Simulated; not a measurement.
Entries from a set of simulations; values are calculated unless marked as measured.

```json
{"subject": "Surface bands of Na(100), 11 layers", "lattice_ang": [[4.23, 0.0, 0.0], [0.0, 4.23, 0.0], [0.0, 0.0, 39.15]], "atoms": [["Na", 0.0, 0.0, 0.2297], ["Na", 0.5, 0.5, 0.2844], ["Na", 1.0, 0.0, 0.3381], ["Na", 0.5, 0.5, 0.392], ["Na", 0.0, 0.0, 0.446], ["Na", 0.5, 0.5, 0.5], ["Na", 0.0, 0.0, 0.554], ["Na", 0.5, 0.5, 0.608], ["Na", 0.0, 0.0, 0.6619], ["Na", 0.5, 0.5, 0.7156], ["Na", 1.0, 0.0, 0.7703]], "method": "plane-wave DFT, r2SCAN, built-in PAW", "program": "unnamed code", "settings_of_one_run": "cutoff 500 eV, 10×10×1 k-mesh, smearing width 0.05 eV, surface Na(100), 11 layers", "cost": "3 runs, 9.6 min in all on 4 threads of AMD EPYC 7R43, shared host (the runs of this entry)", "notes": "The program’s warnings: xc potential rough in thin density. The in-plane lattice is held at a typed value, so part of the relaxation answers the strain against the functional’s own lattice constant. Image-potential states are missing at this level, since the potential falls off too fast in the vacuum.", "results": {"work_function": "2.65 eV", "surface_weighted_level_nearest_the_fermi_level_at_x": "0.729 eV"}}
```

[Logs are printed without paths, hosts, clocks, repeated set-up lines and the standing remarks that a program may print on its own settings, such as how far it seeks lower states.]

[Hosts, paths, dates, database ids (printed as entryN), source tags and the programs' standing remarks are cut or masked in the printed files.]

[Maps of the electrostatic potential energy from the program leave out the sawtooth potential of an applied field or a dipole correction, so their vacuum need not be flat; planar profiles and work functions include it.]
